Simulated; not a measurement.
# Lattice dynamics of PbS (model cell, started as NiAs type)

Wanted: phonon frequencies of PbS (model cell, started as NiAs type) and what follows from them.

Program: an electronic-structure code. Level of theory: DFT PBEsol, scalar-relativistic, plane waves, PAW. Results are calculated unless marked as measured.

Report form: the programs' logs are mostly left out.

The structure was built from a prototype and need not be the compound's stable phase.

### Step 1. The structure

The structure is hexagonal, space group P6_3/mmc (No. 194). Conventional cell: a = 4.157 Å, b = 4.157 Å, c = 6.650 Å, α = 90.00°, β = 90.00°, γ = 120.00°. Nearest to Pb lie 6 S at 2.92 Å. S has 6 Pb at 2.92 Å nearest. Farther neighbours and most contacts between anions are not listed.

As a file:

```cif
data_structure
_symmetry_space_group_name_H-M 'P6_3/mmc'
_symmetry_Int_Tables_number 194
_cell_length_a 4.1565
_cell_length_b 4.1565
_cell_length_c 6.6504
_cell_angle_alpha 90.000
_cell_angle_beta 90.000
_cell_angle_gamma 120.000
_cell_volume 99.50
loop_
_atom_site_label
_atom_site_type_symbol
_atom_site_symmetry_multiplicity
_atom_site_Wyckoff_symbol
_atom_site_fract_x
_atom_site_fract_y
_atom_site_fract_z
_atom_site_occupancy
Pb1 Pb 2 a 0.00000 0.00000 0.00000 1
S1 S 2 c 0.33333 0.66667 0.25000 1
```

### Step 2. Bringing the structure to rest

The cell and atoms are relaxed, since residual forces and stress would shift the frequencies.

The input, input.yaml:

```yaml
crystal:
  lattice:
    - [4.15652, 0.0, 0.0]
    - [-2.07826, 3.59965, 0.0]
    - [0.0, 0.0, 6.65042]
  atoms:
    - { symbol: Pb, position: [0.0, 0.0, 0.0] }
    - { symbol: Pb, position: [0.0, 0.0, 0.5] }
    - { symbol: S, position: [0.333333, 0.666667, 0.25] }
    - { symbol: S, position: [0.666667, 0.333333, 0.75] }
kpoints:
  mp_grid: { grid: [12, 12, 6] }
hamiltonian:
  xc: pbesol
scf:
  occupations: { method: gaussian, width: 0.1 }
output:
  forces: true
  stress: true
  eigenvalues: true
relax:
  adjacent_minimum: "off"
  f_tol: 0.005
  max_steps: 80
  cell: { stress_tol: 0.05 }
```

Launch:

```bash
$ dft run input.yaml --threads 4 --pin off --max-ram 7168MiB --backend cpu --events-out ev --progress --plain --runs-dir out
```

Wall time 7.9 s (4 threads of Intel Xeon 6975P-C (Granite Rapids), shared host); peak memory 0.55 GiB.

Step by step:

```
step  energy less that of the first step (eV)  largest force component (eV/Å)  pressure (GPa)  volume (Å³)
   1                                   0.0000                          0.0000            3.87        99.50
   2                                  -0.1450                          0.0000           -0.21       105.54
   3                                  -0.1942                          0.0000           -0.15       104.58
   4                                  -0.1950                          0.0000           -0.01       104.19
  5*                                  -0.1957                          0.0000           -0.01       104.19
```

Relaxation steps marked * repeat the geometry before them on a plane-wave basis chosen anew for their cell, so energy and pressure can jump there.

The run keeps the 24 symmetry operations that it works with, so distortions that break them were not tested.

```
conventional cell, symmetrised  before  after  change
                         a (Å)   4.157  4.068  -2.1 %
                         b (Å)   4.157  4.068  -2.1 %
                         c (Å)   6.650  7.269  +9.3 %
              volume (Å³/atom)   24.88  26.05  +4.7 %
```

The relaxed structure:

```xyz
4
Lattice="4.0683 0.0000 0.0000 -2.0342 3.5233 0.0000 0.0000 0.0000 7.2689" Properties=species:S:1:pos:R:3 pbc="T T T"
Pb    0.0000    0.0000    0.0000
Pb    0.0000    0.0000    3.6345
S     0.0000    2.3489    1.8172
S     2.0342    1.1744    5.4517
```

Numbers from this step:

* pressure: -0.007407 GPa
* volume per atom: 26.05 Å³
* gap on the k-mesh: 0 eV

In this step the volume went from 24.88 to 26.05 Å³/atom.

### Step 3. Tight relaxation

Phonons need a cell at rest on their own settings, so the relaxation is repeated with tight tolerances on forces and stress on the k mesh and occupations of the first response run.

The input, input.yaml:

```yaml
crystal:
  lattice:
    - [4.0683400408, 0.0, 0.0]
    - [-2.0341700204, 3.5232858266, 0.0]
    - [0.0, 0.0, 7.2689196984]
  atoms:
    - { symbol: Pb, position: [0.0, 0.0, 0.0] }
    - { symbol: Pb, position: [0.0, 0.0, 0.5] }
    - { symbol: S, position: [0.3333333333, 0.6666666667, 0.25] }
    - { symbol: S, position: [0.6666666667, 0.3333333333, 0.75] }
kpoints:
  mp_grid: { grid: [12, 12, 6] }
hamiltonian:
  xc: pbesol
scf:
  occupations: { method: methfessel_paxton, width: 0.15 }
output:
  forces: true
  stress: true
  eigenvalues: true
relax:
  adjacent_minimum: "off"
  f_tol: 0.001
  max_steps: 60
  cell: { stress_tol: 0.01 }
```

Wall time 3.6 s (4 threads); peak memory 0.54 GiB; 13 s of CPU time.

Little changed from the start: no atom moved by 0.005 Å and no cell edge by 0.1 %.

This step gave:

- pressure: -0.002749 GPa

The forces vanish by symmetry and the pressure is -0.003 GPa, within the tolerances set. The cell now holds 26.05 Å³/atom.

### Step 4. Modes at Γ

The zone centre comes first: it holds the modes that light can see, as far as symmetry allows. No field response is asked, since the mesh shows no gap.

Changes to input.yaml since step 3:

```diff
@@ -17,9 +17,4 @@
 output:
-  forces: true
-  stress: true
   eigenvalues: true
-relax:
-  adjacent_minimum: "off"
-  f_tol: 0.001
-  max_steps: 60
-  cell: { stress_tol: 0.01 }
+phonons:
+  method: dfpt
```

Run time: 41 s. Hardware: 4 threads; peak memory 2.3 GiB.

This step gave:

```
sum-rule residual before enforcement                    : 1.54e-5 eV/Å²
point group                                             : 6/mmm
highest optical mode at the zone centre (no LO-TO term) : 238.2 cm⁻¹
lowest optical zone-centre mode                         : -34.24 cm⁻¹
```

Patterns of degenerate modes are one choice out of their space. The modes at Γ (shares of kinetic energy by element, %) (negative means imaginary):

```
mode  frequency (cm⁻¹)  symmetry  Pb %  S %
   1             -34.2       A2u    13   87
   2               0.0  acoustic    87   13
   3               0.0  acoustic    87   13
   4               0.0  acoustic    87   13
   5              34.1       E2u   100    0
   6              34.1       E2u   100    0
   7             106.5       E1u    13   87
   8             106.5       E1u    13   87
   9             118.3       B2u   100    0
  10             179.5       E2g     0  100
  11             179.5       E2g     0  100
  12             238.2       B1g     0  100
```

Displacements in mode 1 (-34.2 cm⁻¹), the largest set to 1:
```
Pb1  0.00  0.00 -0.15
Pb2  0.00  0.00 -0.15
S3   0.00  0.00  1.00
S4   0.00  0.00  1.00
```

Displacements in mode 6 (34.1 cm⁻¹), the largest set to 1:
```
Pb1 -1.00 -0.06  0.00
Pb2  1.00  0.06  0.00
S3   0.00  0.00  0.00
S4   0.00  0.00  0.00
```

Before it was imposed, the acoustic sum rule was missed by 1.5e-5 eV/Å². Small misses are needed for a sound result but don't prove that mesh and cutoff are converged. The lowest optical mode is imaginary, 34.2i cm⁻¹, so the energy falls along it.

### Step 5. Phonons on a q mesh

The mesh has a single point along some directions, so zone-edge points there are not solved. Linear response on a 2×2×1 q mesh gives force constants as far as a supercell of that size would.

Changes to input.yaml since step 4:

```diff
@@ -20 +20,9 @@
   method: dfpt
+  qmesh: [2, 2, 1]
+  temperatures: { t_max: 1000, t_step: 50 }
+  qpath:
+    path:
+      - [[0.0, 0.0, 0.0], [0.5, 0.0, 0.0], [0.33333333, 0.33333333, 0.0], [0.0, 0.0, 0.0], [0.0, 0.0, 0.5], [0.5, 0.0, 0.5], [0.33333333, 0.33333333, 0.5], [0.0, 0.0, 0.5]]
+      - [[0.5, 0.0, 0.5], [0.5, 0.0, 0.0]]
+      - [[0.33333333, 0.33333333, 0.5], [0.33333333, 0.33333333, 0.0]]
+    npoints: 10
```

Run time: 71 s. Hardware: 4 threads; peak memory 1.7 GiB.

Numbers from this step:

* sum-rule residual before enforcement: 1.28e-5 eV/Å²
* lowest optical zone-centre mode: -34.23 cm⁻¹
* lowest mode on the q mesh (acoustic modes at Γ apart): -64.79 cm⁻¹
* highest frequency at a solved wavevector (no LO-TO term at Γ): 238.2 cm⁻¹

Frequencies (cm⁻¹) solved at each irreducible wavevector; negative means imaginary. Frequencies by wavevector, by row:

```
q in reciprocal lattice units  star  mode 1  mode 2  mode 3  mode 4  mode 10  mode 11  mode 12
                        0 0 0     1   -34.2       0       0       0    179.5    179.5    238.2
                     0 -0.5 0     3   -64.8    22.2      36    47.7    181.5    205.1    216.5
```

Symmetry leaves 2 wavevectors to solve. The lowest mode among them, the acoustic zeros apart, lies at q = (0, -0.5, 0) and is imaginary, 64.8i cm⁻¹, so the energy falls along it.

### Step 6. Another isotope, element Pb, natural mass 207.2 amu

An isotope changes the mass and not the force constants, so no new electronic calculation is needed; the shifts show which modes move this element.

The same force constants with the mass of Pb changed from 207.200 to 203.973 u (phonopy, no LO-TO term). Both lists are sorted by frequency; levels can cross, so a row need not hold one and the same mode. Modes under 3 cm⁻¹ are left out. Isotope shifts, by row:

```
       q  rank  natural mass (cm⁻¹)  changed mass (cm⁻¹)
   0 0 0     1               -34.23               -34.27
   0 0 0     5                34.15                34.42
   0 0 0     6                34.15                34.42
   0 0 0     7                106.5                106.7
   0 0 0     8                106.5                106.7
   0 0 0     9                118.3                119.2
   0 0 0    10                179.5                179.5
   0 0 0    11                179.5                179.5
   0 0 0    12                238.2                238.2
0 -0.5 0     1               -64.79                -64.8
0 -0.5 0     2                22.21                22.38
0 -0.5 0     3                35.98                36.25
0 -0.5 0     4                47.69                48.07
0 -0.5 0     5                59.87                60.34
0 -0.5 0     6                70.72                71.28
0 -0.5 0     7                86.53                86.83
0 -0.5 0     8                94.02                94.07
0 -0.5 0     9                111.2                111.7
0 -0.5 0    10                181.5                181.5
0 -0.5 0    11                205.1                205.1
0 -0.5 0    12                216.5                216.5
```

A mode of this element alone would shift by +0.79 %. The highest zone-centre frequency without the field goes from 238.2 to 238.2 cm⁻¹ (+0.0 %).

### Step 7. Isotope substitution, element S, natural mass 32.06 amu

The same for S, from 32.06 to 33.97 u.

A mode of this element alone would shift by -2.85 %. The highest zone-centre frequency without the field goes from 238.2 to 231.4 cm⁻¹ (-2.9 %).

### Step 8. Results

```
space group after relaxation (within 0.01 Å)            : P6_3/mmc
volume per atom                                         : 26.0 Å³
electronic character                                    : no gap on this mesh
highest optical mode at the zone centre (no LO-TO term) : 238 cm⁻¹
lowest optical zone-centre mode                         : -34.2 cm⁻¹
lowest mode on the q mesh (acoustic modes at Γ apart)   : -64.8 cm⁻¹
imaginary modes on the 2×2×1 q mesh                     : yes
```

What this shows: Modes are clearly imaginary (beyond 10i cm⁻¹) at 2 of the 2 irreducible wavevectors, most at q = (0, -0.5, 0) (64.8i cm⁻¹), so this structure is not a minimum of the energy. The optical modes at Γ span -34 to 238 cm⁻¹ (negative means imaginary). The highest mode in this list at Γ, 238.2 cm⁻¹, is mostly motion of S (100 % of the kinetic energy). The q mesh is too sparse to interpolate, so only the solved wavevectors are given. With no gap, or one that is small against the smearing, the frequencies hang on the k mesh and the smearing, most of all near Kohn anomalies. A semilocal functional can close a gap that the real compound would have, so the metallic treatment may be an artefact of the level. Spin-orbit coupling is left out, which can matter for the heavy elements here. The starting cell was built on a prototype and not taken from a measurement, so the phase need not exist. These are harmonic frequencies at zero temperature: anharmonic shifts, linewidths and thermal expansion are left out.

[Logs are printed without paths, hosts, clocks, repeated set-up lines and the standing remarks that a program may print on its own settings, such as how far it seeks lower states.]

[Hosts, paths, dates, database ids (printed as entryN), source tags and the programs' standing remarks are cut or masked in the printed files.]
